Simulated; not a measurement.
**Ir(111) / 1 layer Pt(111) / Ir(111): conductance against the smearing width**

Aim: how far does the smearing width move the conductance of Ir(111) / 1 layer Pt(111) / Ir(111), and what does each rung cost?

Program: an electronic-structure code. Level of theory: plane-wave DFT, PBE, PAW files; ballistic transport by layer matching (Landauer), zero bias. Results are calculated unless marked as measured.

## (1) The starting structure

The cell holds 9 atoms: 8 Ir and 1 Pt. Its edges and angles: a = 2.715 Å, b = 2.715 Å, c = 20.096 Å, α = 90.0°, β = 90.0°, γ = 120.0°. It derives from Ir and Pt. Regions: lead, 8 atoms (8 Ir); films, 1 atom (1 Pt). The structure is stacked along c, and the current runs across the ab planes.

## (2) Rung 1

This rung of a ladder sets the smearing width to 0.4 eV, coarser than advised. Energies from -0.27 to 0.27 eV in steps of 0.036 eV cover the slope of the Fermi function at 300 K, so the program can form a conductance.

Input file input.yaml:

```yaml
crystal:
  lattice:
    - [2.7148657757, 0.0, 0.0]
    - [-1.3574328878, 2.3511427296, 0.0]
    - [0.0, 0.0, 20.095913544]
  atoms:
    - { symbol: Ir, position: [0.0, 0.0, 0.0551524721] }
    - { symbol: Ir, position: [0.3333333333, 0.6666666667, 0.1654574164] }
    - { symbol: Ir, position: [0.6666666667, 0.3333333333, 0.2757623607] }
    - { symbol: Ir, position: [0.0, 0.0, 0.3860673049] }
    - { symbol: Pt, position: [0.3333333333, 0.6666666667, 0.5] }
    - { symbol: Ir, position: [0.6666666667, 0.3333333333, 0.6139326951] }
    - { symbol: Ir, position: [0.0, 0.0, 0.7242376393] }
    - { symbol: Ir, position: [0.3333333333, 0.6666666667, 0.8345425836] }
    - { symbol: Ir, position: [0.6666666667, 0.3333333333, 0.9448475279] }
kpoints:
  mp_grid: { grid: [13, 13, 2] }
hamiltonian:
  xc: pbe
scf:
  occupations: { method: fermi_dirac, width: 0.4 }
output:
  transmission:
    leads: [[0, 1]]
    kmesh: [20, 20]
    e_range: [-0.27, 0.27]
    de: 0.036
```

On the command line:

```sh
> dft run input.yaml --threads 4 --pin off --max-ram 8192MiB --backend cpu --events-out ev --progress --plain --runs-dir out
```

Numbers of over 12 decimals in the logs are rounded to 6 here.

Log:

```text
band count auto-derived: 101 (N_el = 154.0; filled up to band 77; 93 by the electrons, moments and atoms)
Engine: dft, aarch64-unknown-linux-gnu
Pseudopotentials: kind: paw
Pseudopotential: Ir, paw, valence charge 17, recommended cutoff 420 eV (normal), Ir.paw
Pseudopotential: Pt, paw, valence charge 18, recommended cutoff 420 eV (normal), Pt.paw
Functional definition: PBE
  parameter kappa = 0.804
  parameter beta = 0.066725
  exchange = pbe_x(kappa = kappa, mu = beta*pi^2/3)
  correlation = pbe_c(beta = beta)
Crystal: 9 atoms, lattice volume = 128.273 Å³
Basis set: ecut = 420 eV, 2521 PW (Γ)
Bands: 101, of which v1, the nominal top of the filled ones, is band 77 counted from 1 (76 counted from 0)
Symmetry: 12 space group operations
Space group: P-3m1 (ITA 164), of the structure as read, at distance tolerance 5.0e-5 Å
k-points: 42 of 338
Non-local potential: Ir, projectors of the file, l = 0: 3, l = 1: 2, l = 2: 2, l = 3: 1
Non-local potential: Pt, projectors of the file, l = 0: 3, l = 1: 2, l = 2: 2, l = 3: 1
PAW form: soft (Blöchl's): semilocal exchange-correlation on the pseudo side does not see the compensation charge
PAW one-centre angular grid: Ir, 590 points (default); XC on 64 Gauss nodes
PAW one-centre angular grid: Pt, 590 points (default); XC on 64 Gauss nodes
Initial density: superposition of atomic densities (neutral atoms: chi_scale 0, normalization atom), corrected by the library's trained network
Initial wavefunctions: pseudopotential atomic-orbital guess
Functional: x = pbe(κ = 0.804, μ = 0.219515), c = pbe(β = 0.066725)
SCF iter   1: F=—  HF=-108007.655384 eV  |F-HF|=—  |Δ(HF+E_count)|=         —  Δρ=1.12e-2  dr2=4.23e0  ethr=1.77e-3  ⟨swp⟩=5.4  Hψ=14201  notcnv=0  defer=7
preconditioner: auto → Kerker (q_TF=auto, 2.813 Å⁻¹)  [metal: Δε(μ)=0.030 eV  Ē_g=10.187 eV  σ=0.400 eV  W_gap=0.02  n_scr=46 (ndim 8)  ℏωp=29.7 eV  f_vac=0.000  D(μ)=8.97/eV (n_scr^D=112)]
SCF iter   2: F=—  HF=-108007.644700 eV  |F-HF|=—  |Δ(HF+E_count)|=   1.07e-2  Δρ=6.12e-3  dr2=1.74e0  ethr=1.77e-3  ⟨swp⟩=1.0  Hψ=4914  notcnv=0  defer=7
SCF iter   3: F=—  HF=-108007.634016 eV  |F-HF|=—  |Δ(HF+E_count)|=   1.07e-2  Δρ=9.40e-4  dr2=6.83e-2  ethr=1.13e-3  ⟨swp⟩=1.0  Hψ=4202  notcnv=0  defer=7
SCF iter   4: F=—  HF=-108007.632715 eV  |F-HF|=—  |Δ(HF+E_count)|=   1.30e-3  Δρ=2.91e-4  dr2=1.91e-3  ethr=4.43e-5  ⟨swp⟩=1.0  Hψ=4202  notcnv=0  defer=7
SCF iter   5: F=—  HF=-108007.632682 eV  |F-HF|=—  |Δ(HF+E_count)|=   3.24e-5  Δρ=7.06e-5  dr2=2.18e-5  ethr=1.24e-6  ⟨swp⟩=1.0  Hψ=4202  notcnv=0  defer=7
SCF iter   6: F=—  HF=-108007.632684 eV  |F-HF|=—  |Δ(HF+E_count)|=   1.30e-6  Δρ=1.73e-5  dr2=1.66e-6  ethr=1.42e-8  ⟨swp⟩=1.0  Hψ=4241  notcnv=0  defer=7
SCF iter   7: F=-108007.632684 eV  HF=-108007.632684 eV  |F-HF|=5.34e-8  |Δ(HF+E_count)|=   2.10e-8  Δρ=3.91e-6  dr2=6.76e-8  ethr=6.49e-11  ⟨swp⟩=6.1  Hψ=11858  notcnv=0
SCF 1 converged in 7 iterations: F = -108007.632684 eV  dr2 = 6.76e-8
  greatest PAW one-centre occupation: 1.000 electrons in one spin orbital (limit 2), on the Pt atom at site 4 (counted from 0), in its partial waves of l = 0
transmission: 160 of 1584 steps passed
transmission: 319 of 1584 steps passed
[...]
transmission: 1584 of 1584 steps passed
SCF converged after 7 iterations
Free energy (F): -108007.632684 eV
Harris-Foulkes:  -108007.632684 eV  (|F-HF|=5.34e-8)
Internal energy: -108002.937020 eV  (E = F + TS)
E sigma→0 (E₀):  -108005.284852 eV
Entropy (-TS):   -4.695664 eV (-521.740 meV/atom)
Fermi energy:    25.528654 eV
--- Per-component energies (eV) ---
  E_band       = -782.060679
  E_kinetic    = 5630.618208
  E_local      = -9980.394351  (includes V_loc(G=0)·N_el)
  E_nonlocal   = 782.409383
  E_hartree    = 3818.843426
  E_xc         = -2408.318049
  E_vxc        = -2707.410614  (∫ρ·V_xc dr)
  E_paw        = -83242.470075  (= ΣΔE_a)
  E_vpaw       = -2144.971111  (= ΣTr[D̂ρ^β])
  E_aug_tail   = 0.000613  (compensation charges beyond the density's cutoff)
  E_ewald      = -22603.626175
  E_smearing   = -4.695664  (= −TS)
  E_closure    = 0.000000  (closes the sum)
  Σ components = -108007.632684   (vs F -108007.632684, Δ=0.00e0)
--- Band table (eV; the first three rows and the last of 42) ---
  k-point 0: bands = [... 73 lower, 24.2716, 24.2864, 24.2864, 24.3235, 24.3235, 24.3898, 24.3898, 24.4783, ... 20 higher]
  k-point 1: bands = [... 73 lower, 24.2809, 24.2809, 24.3028, 24.3028, 24.3674, 24.3674, 24.6616, 24.6616, ... 20 higher]
  k-point 2: bands = [... 73 lower, 23.7413, 23.9278, 23.9374, 24.1953, 24.2930, 24.4365, 24.5067, 24.7266, ... 20 higher]
  k-point 41: bands = [... 73 lower, 25.3890, 25.6366, 25.9712, 26.0272, 26.0713, 26.1224, 26.1433, 26.4607, ... 20 higher]
--- Transmission ---
  basis      : 55 plane waves across, 36 finite elements along
  points     : 44, standing for a mesh of 20 x 20
  filling    : by the input's occupations and mesh, since the crystals that have channels conduct as metals do. If one of these is a semiconductor, that mesh has misplaced its level
  energies   : 16 from -0.270000 to 0.270000 eV about the Fermi level, 0.036000 eV apart; the leads are filled to 0.000000 eV, and channels, transmission and decay are at 0.018000 eV
  crystal 0  : Ir1, at the sites [0, 1], period 2.2167 Å, over 17.73 Å; its Hamiltonian steps by up to 3.0 meV
    offset         : up to 0.0000 Å between an atom of the period and one for which it stands
    filled         : 43.2 meV under the level at which it is neutral
    channels       : 1.475000e0 a spin
    conductance    : 1.7845e15 S/m² at 300 K; may be off by some 0.0 % by where its bands' edges are placed, 6.2 % from the k-mesh, 0.1 % from the distance to neutral
    slowest decay  : 0.1373 /Å at (0.4000, 0.2000)
  junction   : crystal 0 to crystal 0, 0.70 to 18.58 Å
    transmission   : 1.074361e0 a spin
    conductance    : 1.3035e15 S/m² at 300 K (1.2947e15 on every other point, 1.3087e15 on every other energy)
    error estimate : 0.4 % from the energy spacing and 0.0 % from band edges of the leads and from resonances (wavevectors taken as independent; lower de), 6.7 % from the k-mesh, 2.0 % from the steps of its leads' Hamiltonians or their offsets (lay more layers), 0.2 % from the distance to neutral
    resistance     : 2.0678e-4 Ω µm² beyond half of each lead's own
```

Wall time 23 s (4 threads of Arm Neoverse V2, shared host); peak memory 0.77 GiB.

The run finished; it serves as a test, and its numbers are not taken as the result.

## (3) Rung 2

This rung of a ladder sets the smearing width to 0.2 eV, coarser than advised.

Changes to input.yaml since step 2:

```diff
@@ -20,3 +20,3 @@
 scf:
-  occupations: { method: fermi_dirac, width: 0.4 }
+  occupations: { method: fermi_dirac, width: 0.2 }
 output:
```

Log:

```text
[...]
Crystal: 9 atoms, lattice volume = 128.273 Å³
Basis set: ecut = 420 eV, 2521 PW (Γ)
Bands: 96, of which v1, the nominal top of the filled ones, is band 77 counted from 1 (76 counted from 0)
Symmetry: 12 space group operations
[...]
k-points: 42 of 338
[...]
SCF iter   1: F=—  HF=-108005.881287 eV  |F-HF|=—  |Δ(HF+E_count)|=         —  Δρ=1.28e-2  dr2=6.72e0  ethr=1.77e-3  ⟨swp⟩=5.4  Hψ=13291  notcnv=0  defer=44
[...]
SCF iter   7: F=-108005.843124 eV  HF=-108005.843124 eV  |F-HF|=2.17e-8  |Δ(HF+E_count)|=   4.51e-8  Δρ=5.02e-6  dr2=4.62e-8  ethr=6.49e-11  ⟨swp⟩=7.8  Hψ=11309  notcnv=0
SCF 1 converged in 7 iterations: F = -108005.843124 eV  dr2 = 4.62e-8
[...]
transmission: 160 of 1584 steps passed
transmission: 319 of 1584 steps passed
[...]
transmission: 1584 of 1584 steps passed
SCF converged after 7 iterations
Free energy (F): -108005.843124 eV
[...]
Internal energy: -108004.634599 eV  (E = F + TS)
E sigma→0 (E₀):  -108005.238862 eV
Entropy (-TS):   -1.208524 eV (-134.280 meV/atom)
Fermi energy:    25.542559 eV
[...]
--- Band table (eV; the first three rows and the last of 42) ---
  k-point 0: bands = [... 73 lower, 24.2578, 24.2578, 24.2620, 24.2990, 24.2990, 24.3617, 24.3617, 24.4613, ... 15 higher]
  k-point 1: bands = [... 73 lower, 24.2582, 24.2582, 24.2757, 24.2757, 24.3397, 24.3397, 24.6423, 24.6423, ... 15 higher]
  k-point 2: bands = [... 73 lower, 23.7480, 23.9065, 23.9171, 24.1762, 24.2770, 24.4149, 24.4829, 24.7071, ... 15 higher]
  k-point 41: bands = [... 73 lower, 25.3595, 25.6334, 25.9599, 25.9982, 26.0369, 26.0925, 26.1109, 26.4306, ... 15 higher]
--- Transmission ---
  basis      : 55 plane waves across, 36 finite elements along
  points     : 44, standing for a mesh of 20 x 20
[...]
filled         : 1.7 meV under the level at which it is neutral
    channels       : 1.475000e0 a spin
[...]
slowest decay  : 0.1046 /Å at (0.4000, 0.2000)
  junction   : crystal 0 to crystal 0, 0.70 to 18.58 Å
    transmission   : 1.091363e0 a spin
[...]
resistance     : 1.9423e-4 Ω µm² beyond half of each lead's own
```

Elapsed: 22 s, on 4 threads; peak memory 0.75 GiB.

The run finished; it serves as a test, and its numbers are not taken as the result.

## (4) Rung 3

This rung of a ladder sets the smearing width to 0.1 eV.

Changes to input.yaml since step 3:

```diff
@@ -20,3 +20,3 @@
 scf:
-  occupations: { method: fermi_dirac, width: 0.2 }
+  occupations: { method: fermi_dirac, width: 0.1 }
 output:
```

Log:

```text
[...]
Crystal: 9 atoms, lattice volume = 128.273 Å³
Basis set: ecut = 420 eV, 2521 PW (Γ)
Bands: 93, of which v1, the nominal top of the filled ones, is band 77 counted from 1 (76 counted from 0)
Symmetry: 12 space group operations
[...]
k-points: 42 of 338
[...]
SCF iter   1: F=—  HF=-108005.437233 eV  |F-HF|=—  |Δ(HF+E_count)|=         —  Δρ=1.40e-2  dr2=7.87e0  ethr=1.77e-3  ⟨swp⟩=5.4  Hψ=12606  notcnv=0  defer=70
[...]
SCF iter   7: F=-108005.389356 eV  HF=-108005.389356 eV  |F-HF|=2.39e-8  |Δ(HF+E_count)|=   9.30e-8  Δρ=6.07e-6  dr2=5.96e-8  ethr=6.49e-11  ⟨swp⟩=5.9  Hψ=10629  notcnv=0
SCF 1 converged in 7 iterations: F = -108005.389356 eV  dr2 = 5.96e-8
[...]
transmission: 160 of 1584 steps passed
transmission: 319 of 1584 steps passed
[...]
transmission: 1584 of 1584 steps passed
SCF converged after 7 iterations
Free energy (F): -108005.389356 eV
[...]
Internal energy: -108005.086939 eV  (E = F + TS)
E sigma→0 (E₀):  -108005.238148 eV
Entropy (-TS):   -0.302416 eV (-33.602 meV/atom)
Fermi energy:    25.559932 eV
[...]
--- Band table (eV; the first three rows and the last of 42) ---
  k-point 0: bands = [... 73 lower, 24.2478, 24.2478, 24.2583, 24.2933, 24.2933, 24.3520, 24.3520, 24.4578, ... 12 higher]
  k-point 1: bands = [... 73 lower, 24.2528, 24.2528, 24.2668, 24.2668, 24.3308, 24.3308, 24.6367, 24.6367, ... 12 higher]
  k-point 2: bands = [... 73 lower, 23.7520, 23.9011, 23.9117, 24.1710, 24.2730, 24.4090, 24.4759, 24.7016, ... 12 higher]
  k-point 41: bands = [... 73 lower, 25.3507, 25.6342, 25.9587, 25.9897, 26.0255, 26.0836, 26.1010, 26.4216, ... 12 higher]
--- Transmission ---
  basis      : 55 plane waves across, 36 finite elements along
  points     : 44, standing for a mesh of 20 x 20
[...]
filled         : 20.9 meV over the level at which it is neutral
    channels       : 1.445000e0 a spin
[...]
slowest decay  : 0.0817 /Å at (0.4000, 0.2000)
  junction   : crystal 0 to crystal 0, 0.70 to 18.58 Å
    transmission   : 1.085128e0 a spin
[...]
resistance     : 1.8999e-4 Ω µm² beyond half of each lead's own
```

Elapsed: 21 s, on 4 threads; peak memory 0.73 GiB.

This step gave:

* free energy: -108005.3894 eV
* energy at zero smearing: -108005.2381 eV
* Fermi energy: 25.56 eV
* cell area: 6.383 Å²
* step of the lead's potential: 12.5 meV
* ballistic conductance of the lead: 1.79e15 S/m²
* estimated errors of the lead's conductance: 0, 5.7, 0.2 % (band edges, k-mesh, distance from neutral)
* lead conductance per cell: 1.474 G₀
* conductance of the junction: 1.34e15 S/m²
* junction conductance per cell: 1.100 G₀
* estimated errors of the junction's conductance: 0.2, 0, 7.1, 2.9, 0.2 % (energy step, band edges, k-mesh, leads' steps, distance from neutral)
* area resistance that the stack adds (contact term taken off, spin by spin): 0.1900 fΩ m²

Per spin. Transmission, zone mean against energy, zero at the Fermi level:

| energy (eV) | transmission, zone mean |
| --- | --- |
| -0.270 | 1.16 |
| -0.234 | 1.17 |
| -0.198 | 1.15 |
| -0.162 | 1.14 |
| -0.126 | 1.10 |
| -0.090 | 1.11 |
| -0.054 | 1.11 |
| -0.018 | 1.11 |
| 0.018 | 1.09 |
| 0.054 | 1.09 |
| 0.090 | 1.13 |
| 0.126 | 1.14 |
| 0.162 | 1.13 |
| 0.198 | 1.16 |
| 0.234 | 1.15 |
| 0.270 | 1.14 |

The lead's potential steps by 12 meV from period to period, small in itself. The program estimates the junction's conductance to 7.1 % from the k-mesh, 0.2 % from the leads' distance from neutral and 2.9 % from their steps.

## (5) Rung 4

This rung of a ladder sets the smearing width to 0.05 eV.

Changes to input.yaml since step 4:

```diff
@@ -20,3 +20,3 @@
 scf:
-  occupations: { method: fermi_dirac, width: 0.1 }
+  occupations: { method: fermi_dirac, width: 0.05 }
 output:
```

Log:

```text
[...]
Crystal: 9 atoms, lattice volume = 128.273 Å³
Basis set: ecut = 420 eV, 2521 PW (Γ)
Bands: 93, of which v1, the nominal top of the filled ones, is band 77 counted from 1 (76 counted from 0)
Symmetry: 12 space group operations
[...]
k-points: 42 of 338
[...]
--- Transmission ---
  basis      : 55 plane waves across, 36 finite elements along
  points     : 44, standing for a mesh of 20 x 20
[...]
filled         : 22.0 meV over the level at which it is neutral
    channels       : 1.445000e0 a spin
[...]
slowest decay  : 0.0803 /Å at (0.4000, 0.2000)
  junction   : crystal 0 to crystal 0, 0.70 to 18.58 Å
    transmission   : 1.086266e0 a spin
[...]
resistance     : 1.8951e-4 Ω µm² beyond half of each lead's own
[key lines of the parts left out:]
SCF converged after 7 iterations
Free energy (F): -108005.276678 eV
Fermi energy:    25.562962 eV
```

It took 21 s on 4 threads; peak memory 0.74 GiB.

This step gave:

```
free energy                                                                : -108005.2767 eV
energy at zero smearing                                                    : -108005.2398 eV
step of the lead's potential                                               : 18.3 meV
lead conductance per cell                                                  : 1.475 G₀
junction conductance per cell                                              : 1.101 G₀
estimated errors of the junction's conductance                             : 0.2, 0, 7.1, 4.1, 0.2 % (energy step, band edges, k-mesh, leads' steps, distance from neutral)
area resistance that the stack adds (contact term taken off, spin by spin) : 0.1895 fΩ m²
```

Per spin. The transmission, zone mean by energy, zero at the Fermi level:

| energy (eV) | transmission, zone mean |
| --- | --- |
| -0.270 | 1.16 |
| -0.234 | 1.17 |
| -0.198 | 1.14 |
| -0.162 | 1.14 |
| -0.126 | 1.10 |
| -0.090 | 1.11 |
| -0.054 | 1.11 |
| -0.018 | 1.11 |
| 0.018 | 1.09 |
| 0.054 | 1.10 |
| 0.090 | 1.13 |
| 0.126 | 1.14 |
| 0.162 | 1.14 |
| 0.198 | 1.16 |
| 0.234 | 1.15 |
| 0.270 | 1.14 |

The conductance of the junction is 1.3e15 S/m², 0.090 % over the 1.3e15 S/m² of the last finished run, within the error estimates, leads' steps apart, of 7.1 and 7.1 %.

## (6) Rung 5

This rung of a ladder sets the smearing width to 0.025 eV.

Changes to input.yaml since step 5:

```diff
@@ -20,3 +20,3 @@
 scf:
-  occupations: { method: fermi_dirac, width: 0.05 }
+  occupations: { method: fermi_dirac, width: 0.025 }
 output:
```

Log:

```text
[...]
Crystal: 9 atoms, lattice volume = 128.273 Å³
Basis set: ecut = 420 eV, 2521 PW (Γ)
Bands: 93, of which v1, the nominal top of the filled ones, is band 77 counted from 1 (76 counted from 0)
Symmetry: 12 space group operations
[...]
k-points: 42 of 338
[...]
--- Transmission ---
  basis      : 55 plane waves across, 36 finite elements along
  points     : 44, standing for a mesh of 20 x 20
[...]
filled         : 16.6 meV over the level at which it is neutral
    channels       : 1.445000e0 a spin
[...]
slowest decay  : 0.0864 /Å at (0.4000, 0.2000)
  junction   : crystal 0 to crystal 0, 0.70 to 18.58 Å
    transmission   : 1.086031e0 a spin
[...]
resistance     : 1.8939e-4 Ω µm² beyond half of each lead's own
[key lines of the parts left out:]
SCF converged after 8 iterations
Free energy (F): -108005.249351 eV
Fermi energy:    25.559947 eV
```

Elapsed: 21 s, on 4 threads; peak memory 0.74 GiB; 73 s of CPU time.

Numbers from this step:

```yaml
free_energy: -108005.2494 eV
energy_at_zero_smearing: -108005.2404 eV
step_of_the_lead_s_potential: 21.8 meV
estimated_errors_of_the_lead_s_conductance: 0, 5.7, 0.1 % (band edges, k-mesh, distance from neutral)
lead_conductance_per_cell: 1.474 G₀
estimated_errors_of_the_junction_s_conductance: 0.2, 0, 7.1, 5, 0.1 % (energy step, band edges, k-mesh, leads' steps, distance from neutral)
area_resistance_that_the_stack_adds_contact_term_taken_off_spin_by_spin: 0.1894 fΩ m²
```

Per spin. Transmission, zone mean against energy, zero at the Fermi level:

| energy (eV) | transmission, zone mean |
| --- | --- |
| -0.270 | 1.16 |
| -0.234 | 1.17 |
| -0.198 | 1.14 |
| -0.162 | 1.14 |
| -0.126 | 1.10 |
| -0.090 | 1.11 |
| -0.054 | 1.10 |
| -0.018 | 1.11 |
| 0.018 | 1.09 |
| 0.054 | 1.09 |
| 0.090 | 1.13 |
| 0.126 | 1.14 |
| 0.162 | 1.12 |
| 0.198 | 1.17 |
| 0.234 | 1.16 |
| 0.270 | 1.14 |

The conductance of the junction is 1.3e15 S/m², 0.045 % under the 1.3e15 S/m² of the last finished run, within the error estimates, leads' steps apart, of 7.1 and 7.1 %.

## (7) All levels side by side

Times are for 4 threads of Arm Neoverse V2, shared host. Results by setting:

| no. | rung (eV) | conductance of the junction (S/m²) | area resistance that the stack adds (contact term taken off, spin by spin) (fΩ m²) | time | memory (GiB) |
| --- | --- | --- | --- | --- | --- |
| 1 | 0.025 | 1.34e15 | 0.1894 | 21 s | 0.74 |
| 2 | 0.05 | 1.34e15 | 0.1895 | 21 s | 0.74 |
| 3 | 0.1 | 1.34e15 | 0.1900 | 21 s | 0.73 |

The runs together. The transmission, zone mean by energy, zero at the Fermi level:

| energy (eV) | 0.025 | 0.05 | 0.1 |
| --- | --- | --- | --- |
| -0.270 | 1.16 | 1.16 | 1.16 |
| -0.234 | 1.17 | 1.17 | 1.17 |
| -0.198 | 1.14 | 1.14 | 1.15 |
| -0.162 | 1.14 | 1.14 | 1.14 |
| -0.126 | 1.10 | 1.10 | 1.10 |
| -0.090 | 1.11 | 1.11 | 1.11 |
| -0.054 | 1.10 | 1.11 | 1.11 |
| -0.018 | 1.11 | 1.11 | 1.11 |
| 0.018 | 1.09 | 1.09 | 1.09 |
| 0.054 | 1.09 | 1.10 | 1.09 |
| 0.090 | 1.13 | 1.13 | 1.13 |
| 0.126 | 1.14 | 1.14 | 1.14 |
| 0.162 | 1.12 | 1.14 | 1.13 |
| 0.198 | 1.17 | 1.16 | 1.16 |
| 0.234 | 1.16 | 1.15 | 1.15 |
| 0.270 | 1.14 | 1.14 | 1.14 |

## (8) Summary of results

```json
{"conductance, smearing width 0.1": "1.335×10¹⁵ S/m²", "conductance, smearing width 0.05": "1.337×10¹⁵ S/m²", "conductance, smearing width 0.025": "1.336×10¹⁵ S/m²"}
```

What this shows: Over the ladder the conductance spans 2.5 %. Distance from the last rung (0.025, 21 s): 0.4: 2.4 % in 23 s; 0.2: 0.77 % in 22 s; 0.1: 0.045 % in 21 s; 0.05: 0.045 % in 21 s. From 0.2 on, every rung lies within 2 % of the last, and the time hardly differs. That rung is coarser than advised, so other results of it aren't to be trusted. The area resistance, a difference of two terms and so more sensitive, spans 0.189 to 0.190 fΩ m² over the rungs at advised settings. The last rung is a reference, not a proven limit, and errors from the settings that all rungs share don't show in this ladder. Spin-orbit coupling is left out, which matters for Ir and Pt. Pt(111) is compressed by 2.1 % in plane to fit Ir(111).

[Logs are printed without paths, hosts, clocks, repeated set-up lines and the standing remarks that a program may print on its own settings, such as how far it seeks lower states.]

[Hosts, paths, dates, database ids (printed as entryN), source tags and the programs' standing remarks are cut or masked in the printed files.]
